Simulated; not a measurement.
## MgAs2 (built on the sites of a database entry of SrN2): following an unstable mode

Wanted: the energy along a soft mode of MgAs2 (built on the sites of a database entry of SrN2) and the structure at the end.

Calculated with an electronic-structure code; DFT PBE+D3(BJ), scalar-relativistic, plane waves, PAW.

Most raw output is cut from this account.

The structure was built from a prototype and need not be the compound's stable phase.

### 1. The structure

It takes space group I4/mmm (No. 139, tetragonal). Conventional cell: a = 3.625 Å, b = 3.625 Å, c = 8.603 Å, α = 90.00°, β = 90.00°, γ = 90.00°. Nearest to Mg lie 10 As at 2.85 to 3.04 Å. Nearest to As lie 1 As at 2.51 Å and 5 Mg at 2.85 to 3.04 Å. Farther neighbours are not listed.

Structure file:

```cif
data_structure
_symmetry_space_group_name_H-M 'I4/mmm'
_symmetry_Int_Tables_number 139
_cell_length_a 3.6250
_cell_length_b 3.6250
_cell_length_c 8.6034
_cell_angle_alpha 90.000
_cell_angle_beta 90.000
_cell_angle_gamma 90.000
_cell_volume 113.05
loop_
_atom_site_label
_atom_site_type_symbol
_atom_site_symmetry_multiplicity
_atom_site_Wyckoff_symbol
_atom_site_fract_x
_atom_site_fract_y
_atom_site_fract_z
_atom_site_occupancy
Mg1 Mg 2 a 0.00000 0.00000 0.00000 1
As1 As 4 e 0.00000 0.00000 0.35390 1
```

### 2. Response at finite wavevector

The cell comes from relaxations at this level that are not shown. Stability and thermal properties need the whole zone. Linear response on a 4×4×4 q mesh gives force constants as far as a supercell of that size would.

input.yaml

```yaml
crystal:
  lattice:
    - [-1.8124776068, 1.8124776068, 4.3016932917]
    - [1.8124776068, -1.8124776068, 4.3016932917]
    - [1.8124776068, 1.8124776068, -4.3016932917]
  atoms:
    - { symbol: Mg, position: [0.0, 0.0, 0.0] }
    - { symbol: As, position: [0.3539007466, 0.3539007466, 0.0] }
    - { symbol: As, position: [0.6460992534, 0.6460992534, 0.0] }
kpoints:
  mp_grid: { grid: [16, 16, 16] }
hamiltonian:
  xc: pbe
  dispersion: d3bj
scf:
  occupations: { method: methfessel_paxton, width: 0.2 }
output:
  eigenvalues: true
phonons:
  method: dfpt
  qmesh: [4, 4, 4]
  temperatures: { t_max: 1000, t_step: 50 }
  qpath:
    path:
      - [[0.0, 0.0, 0.0], [0.0, 0.0, 0.5], [0.25, 0.25, 0.25], [0.0, 0.5, 0.0], [0.0, 0.0, 0.0], [0.5, 0.5, -0.5], [0.29438195, 0.70561805, -0.29438195]]
      - [[-0.29438195, 0.29438195, 0.29438195], [0.0, 0.0, 0.0]]
      - [[0.0, 0.0, 0.5], [-0.08876391, 0.08876391, 0.5]]
      - [[0.5, 0.5, -0.08876391], [0.5, 0.5, -0.5]]
    npoints: 10
```

Launch:

```console
$ dft run input.yaml --threads 8 --pin off --max-ram 14336MiB --backend cpu --events-out ev --progress --plain --runs-dir out
```

Elapsed: 33 min, on 8 threads of AMD EPYC 9R14 (Zen 4), shared host; peak memory 10 GiB.

This step gave:

```yaml
volume_per_atom: 18.84 Å³
gap_on_the_k_mesh: 0 eV
sum_rule_residual_before_enforcement: 1.98e-5 eV/Å²
lowest_frequency_on_the_path: -66.31 cm⁻¹
point_group: 4/mmm
highest_frequency_on_the_path_or_at_a_solved_wavevector: 252.2 cm⁻¹
highest_optical_mode_at_the_zone_centre_no_lo_to_term: 221.8 cm⁻¹
lowest_optical_zone_centre_mode: 90.24 cm⁻¹
lowest_mode_on_the_q_mesh_acoustic_modes_at_gamma_apart: -66.31 cm⁻¹
```

Frequencies (cm⁻¹) solved at each irreducible wavevector; negative means imaginary. Frequencies by wavevector, by row:

```
q in reciprocal lattice units  star  mode 1  mode 2  mode 3  mode 4  mode 5  mode 6  mode 7  mode 8  mode 9
                        0 0 0     1       0       0       0    90.2    90.2   150.3   175.3   221.8   221.8
                     0 0 0.25     4   -20.7    39.7      43    66.2    98.3   156.3   184.9   229.9   231.6
                     0 0 -0.5     2   -66.3    39.9    48.3    89.1    92.9   172.8   179.9   235.4   240.7
                     0 0.25 0     8    28.8    52.9    54.9    77.5    83.5     148   184.8   207.8   229.8
                  0 0.25 0.25    16    -9.9    51.3    60.9    72.7    86.3   157.9   183.8   220.1   242.1
                     0 -0.5 0     4    48.6    52.5    72.8      74   107.6   122.9   192.2   197.4     243
                  0 -0.5 0.25     8   -41.2    47.4    59.6    81.5    93.1   136.3   182.1   226.9   231.2
               0.25 0.25 0.25     2    33.2    33.2    37.5    89.2    89.2     139   189.8   237.9   237.9
              0.25 0.25 -0.25     2   -15.7    16.7    16.7    79.5    79.5   140.8   194.6   220.8   220.8
               0.25 -0.5 -0.5     8   -16.3    40.6    46.9      76    77.8   144.7     185   210.9   245.3
              0.25 -0.25 0.25     4   -17.4    36.9    67.5      74   105.1   134.1   192.8   197.2   245.3
              0.25 -0.25 -0.5     4     -29    57.6    62.2      86    86.7   148.4   184.4   230.1   231.2
               -0.5 -0.5 -0.5     1    21.5    21.5    63.5    82.2    82.2   172.4   189.1   218.6   218.6
```

Interpolated from a 4×4×4 q mesh. The phonon branches at the labelled points (cm⁻¹):

```
     point  branch 1  branch 2  branch 3  branch 4  branch 5  branch 6  branch 7  branch 8  branch 9
         Γ         0         0         0        90        90       150       175       222       222
   halfway       -21        40        43        66        98       156       185       230       232
         X       -66        40        48        89        93       173       180       235       241
   halfway       -42        36        42        89        91       155       187       236       240
         P        33        33        38        89        89       139       190       238       238
   halfway        30        46        54        79        89       150       183       220       241
         N        49        53        73        74       108       123       192       197       243
   halfway        29        53        55        78        84       148       185       208       230
         Γ         0         0         0        90        90       150       175       222       222
   halfway       -16        17        17        79        79       141       195       221       221
         M        22        22        64        82        82       172       189       219       219
   halfway        33        35        56        60        78       155       185       213       244
         S       -25        35        64        69        93       133       194       202       251
jump to S0       -25        35        64        69        93       133       194       202       251
   halfway         6        54        65        75        95       157       186       203       228
         Γ         0         0         0        90        90       150       175       222       222
 jump to X       -66        40        48        89        93       173       180       235       241
   halfway       -64        47        50        88        93       173       179       235       239
         R       -58        55        61        85        92       174       176       234       235
jump to G′       -58        55        61        85        92       174       176       234       235
   halfway       -15        53        57        76        84       148       185       229       233
         M        22        22        64        82        82       172       189       219       219
```

Symmetry leaves 13 wavevectors to solve. The lowest mode among them, the acoustic zeros apart, lies at q = (0, 0, -0.5) and is imaginary, 66.3i cm⁻¹, so the energy falls along it.

### 3. The mode frozen in, largest atomic shift 0 Å

The mode followed lies at q = (0, -0.5, 0.25) with frequency 41.2i cm⁻¹, one of the unstable modes though not the softest. At small amplitude the distorted cell has space group no. 11 by a symmetry search on the positions. The undistorted cell that holds it gives the zero of energy on the same k mesh.

System of this step: MgAs2 (built on the sites of a database entry of SrN2). It takes space group I4/mmm (No. 139, tetragonal). The conventional cell has a = 3.625 Å, b = 3.625 Å, c = 8.603 Å, α = 90.00°, β = 90.00°, γ = 90.00°. Nearest to Mg lie 10 As at 2.85 to 3.04 Å. As has 1 As at 2.51 Å and 5 Mg at 2.85 to 3.04 Å nearest. Farther neighbours are not listed.

input.yaml

```yaml
crystal:
  lattice:
    - [-1.8124776068, 1.8124776068, 4.3016932917]
    - [3.6249552135, 3.6249552135, 0.0]
    - [-5.4374328203, 5.4374328203, -4.3016932917]
  atoms:
    - { symbol: Mg, position: [0.25, 0.5, 0.25] }
    - { symbol: Mg, position: [0.75, 0.5, 0.75] }
    - { symbol: Mg, position: [0.5, 0.0, 0.5] }
    - { symbol: Mg, position: [0.0, 0.0, 0.0] }
    - { symbol: As, position: [0.5308511199, 0.0, 0.8230496267] }
    - { symbol: As, position: [0.0308511199, 0.0, 0.3230496267] }
    - { symbol: As, position: [0.7808511199, 0.5, 0.0730496267] }
    - { symbol: As, position: [0.2808511199, 0.5, 0.5730496267] }
    - { symbol: As, position: [0.9691488801, 0.0, 0.6769503733] }
    - { symbol: As, position: [0.4691488801, 0.0, 0.1769503733] }
    - { symbol: As, position: [0.2191488801, 0.5, 0.9269503733] }
    - { symbol: As, position: [0.7191488801, 0.5, 0.4269503733] }
kpoints:
  mp_grid: { grid: [8, 8, 4] }
hamiltonian:
  xc: pbe
  dispersion: d3bj
scf:
  occupations: { method: methfessel_paxton, width: 0.2 }
output:
  forces: true
  stress: true
  eigenvalues: true
```

Elapsed: 7.3 s, on 8 threads; peak memory 2 GiB; 56 s of CPU time.

This step gave:

```
pressure                         : -0.002900 GPa
energy from the undistorted cell : 0 meV/atom
```

The run ends at a pressure of 0.00 GPa, with forces up to 0.029 eV/Å.

### 4. The mode frozen in, largest atomic shift 0.14 Å

The atoms are moved along the unstable eigenvector, the largest shift by 0.14 Å, with the cell fixed.

input.yaml

```yaml
crystal:
  lattice:
    - [-1.8124776068, 1.8124776068, 4.3016932917]
    - [3.6249552135, 3.6249552135, 0.0]
    - [-5.4374328203, 5.4374328203, -4.3016932917]
  atoms:
    - { symbol: Mg, position: [0.2606040865, 0.5, 0.2475099615] }
    - { symbol: Mg, position: [0.7393959135, 0.5, 0.7524900385] }
    - { symbol: Mg, position: [0.4893959135, 0.0, 0.5024900385] }
    - { symbol: Mg, position: [0.0106040865, 0.0, -0.0024900385] }
    - { symbol: As, position: [0.5582438858, 0.0, 0.8258320034] }
    - { symbol: As, position: [0.0034583539, 0.0, 0.32026725] }
    - { symbol: As, position: [0.773605779, 0.5, 0.0792244327] }
    - { symbol: As, position: [0.2880964607, 0.5, 0.5668748207] }
    - { symbol: As, position: [0.976394221, 0.0, 0.6707755673] }
    - { symbol: As, position: [0.4619035393, 0.0, 0.1831251793] }
    - { symbol: As, position: [0.1917561142, 0.5, 0.9241679966] }
    - { symbol: As, position: [0.7465416461, 0.5, 0.42973275] }
kpoints:
  mp_grid: { grid: [8, 8, 4] }
hamiltonian:
  xc: pbe
  dispersion: d3bj
scf:
  occupations: { method: methfessel_paxton, width: 0.2 }
output:
  forces: true
  stress: true
  eigenvalues: true
  write_density: true
  write_potential: true
  elf: true
  volumetric_format: npy
```

Run time: 11 s. Hardware: 8 threads; peak memory 2 GiB.

Numbers from this step:

```yaml
pressure: 0.2758 GPa
energy_from_the_undistorted_cell: -0.919 meV/atom
```

The energy, extrapolated to zero smearing, is -0.92 meV/atom against the undistorted cell.

The run ends at a pressure of 0.28 GPa, with forces up to 0.13 eV/Å.

### 5. Energy along the mode, all amplitudes (two of the runs are shown above)

An imaginary frequency means negative curvature, so the energy should fall and then rise again as anharmonic terms take over.

This step gave:

```
depth at the lowest point sampled  : 0.919 meV/atom
largest atomic shift at that point : 0.14 Å
```

Table of energy from the parent by largest atomic shift:

```
largest atomic shift (Å)  energy from the parent (meV/atom)
                   0.000                                  0
                   0.040                             -0.105
                   0.080                             -0.396
                   0.140                             -0.919
                   0.220                             -0.775
                   0.320                               2.67
                   0.450                               18.5
```

Displacement at unit largest shift by atom:

```
atom  x (Å)  y (Å)  z (Å)  size
 Mg1  -0.04   0.04   0.40  0.41
 Mg2   0.04  -0.04  -0.40  0.41
 Mg3   0.04  -0.04  -0.40  0.41
 Mg4  -0.04   0.04   0.40  0.41
 As5  -0.46   0.46   0.76  1.00
 As6   0.46  -0.46  -0.76  1.00
 As7  -0.15   0.15  -0.41  0.46
 As8   0.15  -0.15   0.41  0.46
 As9   0.15  -0.15   0.41  0.46
As10  -0.15   0.15  -0.41  0.46
As11   0.46  -0.46  -0.76  1.00
As12  -0.46   0.46   0.76  1.00
```

The lowest of the steps tried is at 0.14 Å, 0.919 meV/atom below the parent; the bottom of the well need not coincide with a step.

### 6. Relaxation from the frozen mode

Starting from the lowest point found, all atoms and the cell are let go, so that strain and other modes of the same symmetry can join in.

Edit input.yaml of step 4 so:

```diff
@@ -29,5 +29,6 @@
   eigenvalues: true
-  write_density: true
-  write_potential: true
-  elf: true
-  volumetric_format: npy
+relax:
+  adjacent_minimum: "off"
+  f_tol: 0.002
+  max_steps: 120
+  cell: { stress_tol: 0.03 }
```

It took 6.1 min on 8 threads; peak memory 2.2 GiB; 48 min of CPU time.

The steps of the relaxation (22 of 38):

```
step  energy less that of the first step (eV)  largest force component (eV/Å)  pressure (GPa)  volume (Å³)
   1                                   0.0000                          0.1229            0.28       226.10
   3                                  -0.1075                          0.2973           -0.61       230.87
   5                                  -0.4517                          0.3187           -0.47       235.13
   6                                  -0.5595                          0.1890            0.01       234.03
   8                                  -0.6777                          0.1402           -0.18       237.33
  10                                  -0.7567                          0.1809            1.05       231.45
  12                                  -0.8024                          0.0573           -0.75       237.08
  13                                  -0.7966                          0.0800            0.42       233.53
  15                                  -0.8154                          0.0455            0.03       234.64
  17                                  -0.8621                          0.1729            0.24       235.08
  19                                  -0.9457                          0.3763            0.26       239.94
  20                                  -0.9442                          0.5200           -0.05       243.65
  22                                  -1.0236                          0.0948            0.14       242.30
  24                                  -1.0306                          0.0268            0.12       242.35
  26                                  -1.0318                          0.0060            0.01       242.80
  27                                  -1.0319                          0.0115            0.03       242.86
  29                                  -1.0320                          0.0059            0.00       242.96
  31                                  -1.0320                          0.0005            0.00       242.94
  33                                  -1.0564                          0.0114            0.00       244.11
  34                                  -1.0567                          0.0160            0.07       244.17
  36                                  -1.0570                          0.0024           -0.01       244.67
 38*                                  -1.0572                          0.0010            0.00       244.65
```

Relaxation steps marked * repeat the geometry before them on a plane-wave basis chosen anew for their cell, so energy and pressure can jump there. Other such steps can lie between the rows shown. Relaxation steps 11, 13, 20, 24 were tried and not accepted.

The run keeps the 4 symmetry operations that it works with, so distortions that break them were not tested.

```
     cell as run  before  after   change
           a (Å)   5.007  5.755  +14.9 %
           b (Å)   5.126  5.211   +1.6 %
           c (Å)   8.811  8.240   -6.5 %
           β (°)   88.43  81.90   -7.4 %
volume (Å³/atom)   18.84  20.39   +8.2 %
```

The atoms that moved most (Å, as changes of fractional coordinates times the final cell):

```
atom      dx      dy      dz  length
 As8  -0.079   0.079   0.937   0.944
As10   0.079  -0.079  -0.937   0.944
 As6   0.166  -0.166  -0.621   0.664
As12  -0.166   0.166   0.621   0.664
 Mg3  -0.218   0.218  -0.568   0.646
 Mg1   0.218  -0.218   0.568   0.646
 As5  -0.330   0.330   0.097   0.476
As11   0.330  -0.330  -0.097   0.476
```

Final coordinates:

```xyz
12
Lattice="-2.2495 2.2495 4.7960 3.6845 3.6845 0.0000 -5.2609 5.2609 -3.5424" Properties=species:S:1:pos:R:3 pbc="T T T"
Mg    0.1716    3.5129    0.9406
Mg   -3.7666    7.4511    0.6981
Mg   -3.9621    3.9621   -0.0004
Mg   -0.0239    0.0239    0.2421
As   -5.9301    5.9301   -0.1510
As   -1.5268    1.5268   -1.7390
As   -0.4437    4.1282    3.5048
As   -1.8669    5.5514    0.3106
As   -5.5963    5.5963    2.2314
As   -1.9236    1.9236    0.6297
As   -3.1214    6.8059   -2.4511
As   -2.2638    5.9483    2.6792
```

Numbers from this step:

| Property | Result |
| --- | --- |
| pressure | -0.001280 GPa |
| volume per atom | 20.39 Å³ |

The distorted start has space group P2_1/m; the relaxation ends in P2_1/m.

### 7. The phases reached

The phases reached along the modes that were followed are set side by side.

Energies are those of the first relaxation, on the mesh of the frozen mode; space group, volume and gap are those of the last relaxation. Phases, by row:

```
               mode frozen in  space group  energy from parent (meV/atom)  volume (Å³/atom)  gap on mesh (eV)  lowest zone-centre optical mode (cm⁻¹)  largest shift (Å)
                       parent       I4/mmm                              0             18.84                 0                                       –                  –
   q = (0, 0, -0.5), 66i cm⁻¹         Cmcm                         -75.79             19.49                 0                                  -198.5              0.808
q = (0, -0.5, 0.25), 41i cm⁻¹       P2_1/m                         -89.18             20.39                 0                                       –              0.997
```

### 8. Outcome

- unstable mode of the parent: q = (0, -0.5, 0.25), 41i cm⁻¹
- depth at the lowest point sampled: 0.919 meV/atom
- largest atomic shift at that point: 0.14 Å
- space group reached (within 0.01 Å): P2_1/m
- energy gained over the parent (first relaxation, on the mesh of the frozen mode): 89.2 meV/atom
- volume per atom, phase reached: 20.4 Å³

In words: Along this mode the structure falls into P2_1/m, 89.2 meV/atom below the parent. At the parent's cell the well is 0.919 meV/atom deep on the steps tried, with its lowest point at a shift of 0.14 Å. Relaxing atoms and cell changes the gain by +88.26 meV/atom against the lowest step (energies at zero smearing). Most of the total comes from this relaxation. The modes of the phase reached were not computed on this path. How so shallow a well moves with the k mesh was not tested. Of the 2 patterns followed to their end from this parent, this one reaches the lowest energy. Each path keeps the symmetry of its pattern, so a lower phase may lie along a pattern not tried. With no gap, or one that is small against the smearing, the frequencies hang on the k mesh and the smearing, most of all near Kohn anomalies. In the phonons the program treats the change of the C6 weights of the dispersion term with coordination only in part. The starting cell was built on a prototype and not taken from a measurement, so the phase need not exist.

[Logs are printed without paths, hosts, clocks, repeated set-up lines and the standing remarks that a program may print on its own settings, such as how far it seeks lower states.]

[Hosts, paths, dates, database ids (printed as entryN), source tags and the programs' standing remarks are cut or masked in the printed files.]
